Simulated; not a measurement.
# Thickness series of a Ag/LiH/VN junction, part 5 of 6

Aim: the conductance of Ag/LiH/VN junctions as the barrier thickens. The lower electrode is Ag fcc(111), the upper one VN rock salt(111); the barrier is LiH rock salt(111) (Li and H faces). In the first transport cell, after relaxation, the nearest pair of electrode and barrier is Ag–Li at 2.56 Å, along the normal, at the lower face and V–H at 2.00 Å, at a slant, at the upper one. All share a net of side 2.835 Å, which strains the lower electrode by -3.4 %, the upper one by -2.7 % and the barrier by +0.0 %, against typed lattice constants near PBE's. The first steps treat the bulk electrodes alone.

PBE DFT, plane waves, PAW files (the session's first sound run).

So far, transmission at the Fermi level (a spin, zone mean): step 5 (the open system: T(E)) 0.0128; step 6 (27 atoms, atomic planes in the barrier 4, gap between the …) 0.0748; step 7 (29 atoms, atomic planes in the barrier 6, gap between the …) 0.0274. Also channels of the lower lead: step 5 0.787.

### 8. Conductance on a fine mesh, 31 atoms

Level of this step: PBE DFT, plane waves, PAW files; ballistic transmission by layer matching between semi-infinite leads.

System of this step: Ag/LiH/VN. The cell holds 31 atoms: 8 Ag, 4 Li, 4 H, 8 V and 7 N. Cell: a = 2.835 Å, b = 2.835 Å, c = 60.164 Å, α = 90.0°, β = 90.0°, γ = 120.0°. Regions: left electrode, 8 atoms (8 Ag); barrier, 8 atoms (4 Li and 4 H); right electrode, 15 atoms (8 V and 7 N). Vacuum lies along c.

Barrier layers are added or taken out in the middle, and the relaxed faces stay.

input.yaml reads:

```yaml
crystal:
  lattice:
    - [2.835, 0.0, 0.0]
    - [-1.4175, 2.4551820197, 0.0]
    - [0.0, 0.0, 60.1635632716]
  atoms:
    - { symbol: Ag, position: [0.66666667, 0.33333333, 0.1163494916] }
    - { symbol: Ag, position: [0.0, 0.0, 0.1572422564] }
    - { symbol: Ag, position: [0.33333333, 0.66666667, 0.1981350212] }
    - { symbol: Ag, position: [0.66666667, 0.33333333, 0.239027786] }
    - { symbol: Ag, position: [0.0, 0.0, 0.2799205508] }
    - { symbol: Ag, position: [0.33333333, 0.66666667, 0.3208133156] }
    - { symbol: Ag, position: [0.66666667, 0.33333333, 0.3617060804] }
    - { symbol: Ag, position: [0.0, 0.0, 0.4031807065] }
    - { symbol: Li, position: [0.0, 0.0, 0.4457677003] }
    - { symbol: H, position: [0.33333333, 0.66666667, 0.4634913774] }
    - { symbol: Li, position: [0.66666667, 0.33333333, 0.4842605232] }
    - { symbol: H, position: [0.0, 0.0, 0.502254098] }
    - { symbol: Li, position: [0.33333333, 0.66666667, 0.5224694507] }
    - { symbol: H, position: [0.66666667, 0.33333333, 0.5410278226] }
    - { symbol: Li, position: [0.0, 0.0, 0.5609853301] }
    - { symbol: H, position: [0.33333333, 0.66666667, 0.5828015653] }
    - { symbol: V, position: [0.66666667, 0.33333333, 0.6017848045] }
    - { symbol: "N", position: [0.0, 0.0, 0.619770056] }
    - { symbol: V, position: [0.33333333, 0.66666667, 0.6400685523] }
    - { symbol: "N", position: [0.66666667, 0.33333333, 0.6603670487] }
    - { symbol: V, position: [0.0, 0.0, 0.680665545] }
    - { symbol: "N", position: [0.33333333, 0.66666667, 0.7009640413] }
    - { symbol: V, position: [0.66666667, 0.33333333, 0.7212625377] }
    - { symbol: "N", position: [0.0, 0.0, 0.741561034] }
    - { symbol: V, position: [0.33333333, 0.66666667, 0.7618595304] }
    - { symbol: "N", position: [0.66666667, 0.33333333, 0.7821580267] }
    - { symbol: V, position: [0.0, 0.0, 0.802456523] }
    - { symbol: "N", position: [0.33333333, 0.66666667, 0.8227550194] }
    - { symbol: V, position: [0.66666667, 0.33333333, 0.8430535157] }
    - { symbol: "N", position: [0.0, 0.0, 0.8633520121] }
    - { symbol: V, position: [0.33333333, 0.66666667, 0.8836505084] }
kpoints:
  mp_grid: { grid: [12, 12, 1] }
scf:
  occupations: { method: fermi_dirac, width: 0.1 }
  max_iter: 150
hamiltonian:
  xc: pbe
output:
  transmission:
    kmesh: [36, 36]
    e_range: [-0.26, 0.27]
    de: 0.0375
    leads: [[3, 4], [23, 25]]
```

Run with:

```sh
> dft run input.yaml --threads 4 --pin off --max-ram 10240MiB --backend cpu --events-out ev --progress --plain --runs-dir out
```

Numbers of over 12 decimals in the logs are rounded to 6 here.

Output:

```text
[...]
Crystal: 31 atoms, lattice volume = 418.765 Å³
Basis set: ecut = 420 eV, 8229 PW (Γ)
Bands: 185, of which v1, the nominal top of the filled ones, is band 154 counted from 1 (153 counted from 0)
Symmetry: 6 space group operations
[...]
k-points: 19 of 144 (time reversal used)
[...]
filled         : 49.9 meV under the level at which it is neutral
    channels       : 7.615741e-1 a spin
[...]
slowest decay  : 0.0183 /Å at (0.0556, 0.0556)
[...]
filled         : 13.7 meV under the level at which it is neutral
    channels       : 1.756173e0 a spin
[...]
junction   : crystal 0 to crystal 1, 14.91 to 43.29 Å
    transmission   : 1.051539e-2 a spin
[...]
resistance     : 7.8894e-2 Ω µm² beyond half of each lead's own
[key lines of the parts left out:]
SCF converged after 9 iterations
Free energy (F): -87609.090990 eV
Fermi energy:    11.213579 eV
```

The job ended after 5.1 min (4 threads of Arm Neoverse N1, shared host; peak memory 2.4 GiB).

G = 1.3e13 S/m² (1/G = 0.0797 Ω µm²), 0.39 times the step before of this kind. The largest error estimate is 15 %, from the leads' potential steps. In the worse lead the potential repeats within 11 meV, which the program lets pass, though it still puts 15 % of error on the junction's conductance through them.

### 9. Conductance on a fine mesh, atomic planes in the barrier 10, gap between the electrodes 14.28 Å

System of this step: Ag/LiH/VN. The cell holds 33 atoms: 8 Ag, 5 Li, 5 H, 8 V and 7 N. Its edges and angles: a = 2.835 Å, b = 2.835 Å, c = 62.496 Å, α = 90.0°, β = 90.0°, γ = 120.0°. Regions: left electrode, 8 atoms (8 Ag); barrier, 10 atoms (5 Li and 5 H); right electrode, 15 atoms (8 V and 7 N). Vacuum lies along c.

Barrier layers are added or taken out in the middle, and the relaxed faces stay.

input.yaml reads:

```yaml
crystal:
  lattice:
    - [2.835, 0.0, 0.0]
    - [-1.4175, 2.4551820197, 0.0]
    - [0.0, 0.0, 62.496328706]
  atoms:
    - { symbol: Ag, position: [0.66666667, 0.33333333, 0.1120065793] }
    - { symbol: Ag, position: [0.0, 0.0, 0.1513729628] }
    - { symbol: Ag, position: [0.33333333, 0.66666667, 0.1907393463] }
    - { symbol: Ag, position: [0.66666667, 0.33333333, 0.2301057298] }
    - { symbol: Ag, position: [0.0, 0.0, 0.2694721133] }
    - { symbol: Ag, position: [0.33333333, 0.66666667, 0.3088384968] }
    - { symbol: Ag, position: [0.66666667, 0.33333333, 0.3482048803] }
    - { symbol: Ag, position: [0.0, 0.0, 0.3881314062] }
    - { symbol: Li, position: [0.0, 0.0, 0.4291287792] }
    - { symbol: H, position: [0.33333333, 0.66666667, 0.4461908945] }
    - { symbol: Li, position: [0.66666667, 0.33333333, 0.4661848021] }
    - { symbol: H, position: [0.0, 0.0, 0.4835067408] }
    - { symbol: Li, position: [0.33333333, 0.66666667, 0.5029675263] }
    - { symbol: H, position: [0.66666667, 0.33333333, 0.5208331803] }
    - { symbol: Li, position: [0.0, 0.0, 0.5402939658] }
    - { symbol: H, position: [0.33333333, 0.66666667, 0.5581596198] }
    - { symbol: Li, position: [0.66666667, 0.33333333, 0.5773721846] }
    - { symbol: H, position: [0.0, 0.0, 0.5983740974] }
    - { symbol: V, position: [0.33333333, 0.66666667, 0.6166487599] }
    - { symbol: "N", position: [0.66666667, 0.33333333, 0.633962686] }
    - { symbol: V, position: [0.0, 0.0, 0.6535035117] }
    - { symbol: "N", position: [0.33333333, 0.66666667, 0.6730443375] }
    - { symbol: V, position: [0.66666667, 0.33333333, 0.6925851632] }
    - { symbol: "N", position: [0.0, 0.0, 0.712125989] }
    - { symbol: V, position: [0.33333333, 0.66666667, 0.7316668147] }
    - { symbol: "N", position: [0.66666667, 0.33333333, 0.7512076405] }
    - { symbol: V, position: [0.0, 0.0, 0.7707484662] }
    - { symbol: "N", position: [0.33333333, 0.66666667, 0.7902892919] }
    - { symbol: V, position: [0.66666667, 0.33333333, 0.8098301177] }
    - { symbol: "N", position: [0.0, 0.0, 0.8293709434] }
    - { symbol: V, position: [0.33333333, 0.66666667, 0.8489117692] }
    - { symbol: "N", position: [0.66666667, 0.33333333, 0.8684525949] }
    - { symbol: V, position: [0.0, 0.0, 0.8879934207] }
kpoints:
  mp_grid: { grid: [12, 12, 1] }
scf:
  occupations: { method: fermi_dirac, width: 0.1 }
  max_iter: 150
hamiltonian:
  xc: pbe
output:
  transmission:
    kmesh: [36, 36]
    e_range: [-0.26, 0.27]
    de: 0.0375
    leads: [[3, 4], [25, 27]]
```

Output:

```text
[...]
Crystal: 33 atoms, lattice volume = 435.002 Å³
Basis set: ecut = 420 eV, 8561 PW (Γ)
Bands: 189, of which v1, the nominal top of the filled ones, is band 156 counted from 1 (155 counted from 0)
Symmetry: 6 space group operations
[...]
k-points: 19 of 144 (time reversal used)
[...]
slowest decay  : 0.0184 /Å at (0.0556, 0.0556)
  crystal 1  : N1V1, at the sites [25, 27], period 2.4425 Å, over 17.10 Å; its Hamiltonian steps by up to 10.0 meV
[...]
filled         : 12.1 meV under the level at which it is neutral
    channels       : 1.756173e0 a spin
[...]
junction   : crystal 0 to crystal 1, 14.91 to 45.83 Å
    transmission   : 4.435728e-3 a spin
[...]
resistance     : 1.8118e-1 Ω µm² beyond half of each lead's own
[key lines of the parts left out:]
SCF converged after 9 iterations
Free energy (F): -87830.476844 eV
Fermi energy:    10.920925 eV
```

Wall time 5.1 min (4 threads); peak memory 2.5 GiB; 18 min of CPU time.

G = 5.5e12 S/m² (1/G = 0.182 Ω µm²), 0.44 times the step before of this kind. The largest error estimate is 15 %, from the leads' potential steps. In the worse lead the potential repeats within 11 meV, which the program lets pass, though it still puts 15 % of error on the junction's conductance through them.

### 10. Conductance on a fine mesh, atomic planes in the barrier 12, gap between the electrodes 16.61 Å

System of this step: Ag/LiH/VN. The cell holds 35 atoms: 8 Ag, 6 Li, 6 H, 8 V and 7 N. Cell: a = 2.835 Å, b = 2.835 Å, c = 64.829 Å, α = 90.0°, β = 90.0°, γ = 120.0°. Regions: left electrode, 8 atoms (8 Ag); barrier, 12 atoms (6 Li and 6 H); right electrode, 15 atoms (8 V and 7 N). Vacuum lies along c.

Barrier layers are added or taken out in the middle, and the relaxed faces stay.

input.yaml reads:

```yaml
crystal:
  lattice:
    - [2.835, 0.0, 0.0]
    - [-1.4175, 2.4551820197, 0.0]
    - [0.0, 0.0, 64.8290941404]
  atoms:
    - { symbol: Ag, position: [0.66666667, 0.33333333, 0.1079762118] }
    - { symbol: Ag, position: [0.0, 0.0, 0.1459260625] }
    - { symbol: Ag, position: [0.33333333, 0.66666667, 0.1838759132] }
    - { symbol: Ag, position: [0.66666667, 0.33333333, 0.2218257639] }
    - { symbol: Ag, position: [0.0, 0.0, 0.2597756146] }
    - { symbol: Ag, position: [0.33333333, 0.66666667, 0.2977254652] }
    - { symbol: Ag, position: [0.66666667, 0.33333333, 0.3356753159] }
    - { symbol: Ag, position: [0.0, 0.0, 0.3741651532] }
    - { symbol: Li, position: [0.0, 0.0, 0.413687305] }
    - { symbol: H, position: [0.33333333, 0.66666667, 0.4301354689] }
    - { symbol: Li, position: [0.66666667, 0.33333333, 0.4494099295] }
    - { symbol: H, position: [0.0, 0.0, 0.4661085675] }
    - { symbol: Li, position: [0.33333333, 0.66666667, 0.4848690896] }
    - { symbol: H, position: [0.66666667, 0.33333333, 0.5020918782] }
    - { symbol: Li, position: [0.0, 0.0, 0.5208524002] }
    - { symbol: H, position: [0.33333333, 0.66666667, 0.5380751888] }
    - { symbol: Li, position: [0.66666667, 0.33333333, 0.5568357109] }
    - { symbol: H, position: [0.0, 0.0, 0.5740584995] }
    - { symbol: Li, position: [0.33333333, 0.66666667, 0.5925797326] }
    - { symbol: H, position: [0.66666667, 0.33333333, 0.612825927] }
    - { symbol: V, position: [0.0, 0.0, 0.6304430066] }
    - { symbol: "N", position: [0.33333333, 0.66666667, 0.6471339204] }
    - { symbol: V, position: [0.66666667, 0.33333333, 0.6659716025] }
    - { symbol: "N", position: [0.0, 0.0, 0.6848092847] }
    - { symbol: V, position: [0.33333333, 0.66666667, 0.7036469668] }
    - { symbol: "N", position: [0.66666667, 0.33333333, 0.7224846489] }
    - { symbol: V, position: [0.0, 0.0, 0.7413223311] }
    - { symbol: "N", position: [0.33333333, 0.66666667, 0.7601600132] }
    - { symbol: V, position: [0.66666667, 0.33333333, 0.7789976954] }
    - { symbol: "N", position: [0.0, 0.0, 0.7978353775] }
    - { symbol: V, position: [0.33333333, 0.66666667, 0.8166730596] }
    - { symbol: "N", position: [0.66666667, 0.33333333, 0.8355107418] }
    - { symbol: V, position: [0.0, 0.0, 0.8543484239] }
    - { symbol: "N", position: [0.33333333, 0.66666667, 0.8731861061] }
    - { symbol: V, position: [0.66666667, 0.33333333, 0.8920237882] }
kpoints:
  mp_grid: { grid: [12, 12, 1] }
scf:
  occupations: { method: fermi_dirac, width: 0.1 }
  max_iter: 150
hamiltonian:
  xc: pbe
output:
  transmission:
    kmesh: [36, 36]
    e_range: [-0.26, 0.27]
    de: 0.0375
    leads: [[3, 4], [27, 29]]
```

Output:

```text
[...]
Crystal: 35 atoms, lattice volume = 451.239 Å³
Basis set: ecut = 420 eV, 8893 PW (Γ)
Bands: 193, of which v1, the nominal top of the filled ones, is band 158 counted from 1 (157 counted from 0)
Symmetry: 6 space group operations
[...]
k-points: 19 of 144 (time reversal used)
[...]
filled         : 49.4 meV under the level at which it is neutral
    channels       : 7.615741e-1 a spin
[...]
slowest decay  : 0.0186 /Å at (0.0556, 0.0556)
[...]
filled         : 13.6 meV under the level at which it is neutral
    channels       : 1.756173e0 a spin
[...]
junction   : crystal 0 to crystal 1, 14.91 to 47.96 Å
    transmission   : 1.962458e-3 a spin
[...]
resistance     : 3.9397e-1 Ω µm² beyond half of each lead's own
[key lines of the parts left out:]
SCF converged after 9 iterations
Free energy (F): -88051.864621 eV
Fermi energy:    10.648163 eV
```

Run time: 5.4 min. Hardware: 4 threads; peak memory 2.6 GiB.

G = 2.5e12 S/m² (1/G = 0.395 Ω µm²), 0.46 times the step before of this kind. The largest error estimate is 20 %, from the leads' potential steps. In the worse lead the potential repeats within 11 meV, which the program lets pass, though it still puts 20 % of error on the junction's conductance through them.

### 11. The series together

Times are for 4 threads of Arm Neoverse N1, shared host. The runs compared:

| no. | gap between the electrodes (Å) | junction conductance (S/m²) | resistance-area product beyond the leads (Ω um²) | time | memory (GiB) |
| --- | --- | --- | --- | --- | --- |
| 1 | 7.28 | 8.50e13 | 0.01091 | 4.3 min | 2.1 |
| 2 | 9.62 | 3.18e13 | 0.03059 | 4.7 min | 2.2 |
| 3 | 11.95 | 1.25e13 | 0.07889 | 5.1 min | 2.4 |
| 4 | 14.28 | 5.49e12 | 0.1812 | 5.1 min | 2.5 |
| 5 | 16.61 | 2.53e12 | 0.3940 | 5.4 min | 2.6 |

The runs together. Table of transmission, zone mean by energy, zero at the Fermi level:

| energy (eV) | 7.28 | 9.62 | 11.95 | 14.28 | 16.61 |
| --- | --- | --- | --- | --- | --- |
| -0.260 | 0.141 | 0.0717 | 0.0224 | 0.00623 | 0.00173 |
| -0.223 | 0.132 | 0.0877 | 0.0480 | 0.0129 | 0.00372 |
| -0.185 | 0.120 | 0.0752 | 0.0569 | 0.0384 | 0.0107 |
| -0.147 | 0.106 | 0.0538 | 0.0328 | 0.0245 | 0.0221 |
| -0.110 | 0.0984 | 0.0431 | 0.0199 | 0.0104 | 0.00559 |
| -0.072 | 0.0842 | 0.0345 | 0.0144 | 0.00654 | 0.00304 |
| -0.035 | 0.0777 | 0.0289 | 0.0115 | 0.00500 | 0.00223 |
| 0.003 | 0.0748 | 0.0274 | 0.0105 | 0.00444 | 0.00196 |
| 0.040 | 0.0722 | 0.0256 | 0.00986 | 0.00422 | 0.00191 |
| 0.077 | 0.0705 | 0.0246 | 0.00944 | 0.00411 | 0.00193 |
| 0.115 | 0.0634 | 0.0223 | 0.00891 | 0.00409 | 0.00202 |
| 0.152 | 0.0690 | 0.0236 | 0.00942 | 0.00440 | 0.00226 |
| 0.190 | 0.0807 | 0.0275 | 0.0110 | 0.00544 | 0.00304 |
| 0.228 | 0.0802 | 0.0282 | 0.0124 | 0.00670 | 0.00404 |
| 0.265 | 0.0824 | 0.0300 | 0.0140 | 0.00810 | 0.00512 |

### 12. Fit against thickness

This step: Fit of the logarithm of the conductance against the barrier's thickness, from PBE DFT, plane waves, PAW files.

No new run: the logarithm is fitted against the thickness.

This step gave:

- decay constant of the conductance: 0.38 Å⁻¹
- r.m.s. misfit of ln G: 0.06

From the end points alone, β = ln(8.5e+13 / 2.53e+12) / 9.33 Å = 3.51 / 9.33 Å = 0.38 Å⁻¹.

[end of part 5 of 6]

[Logs are printed without paths, hosts, clocks, repeated set-up lines and the standing remarks that a program may print on its own settings, such as how far it seeks lower states.]

[Hosts, paths, dates, database ids (printed as entryN), source tags and the programs' standing remarks are cut or masked in the printed files.]
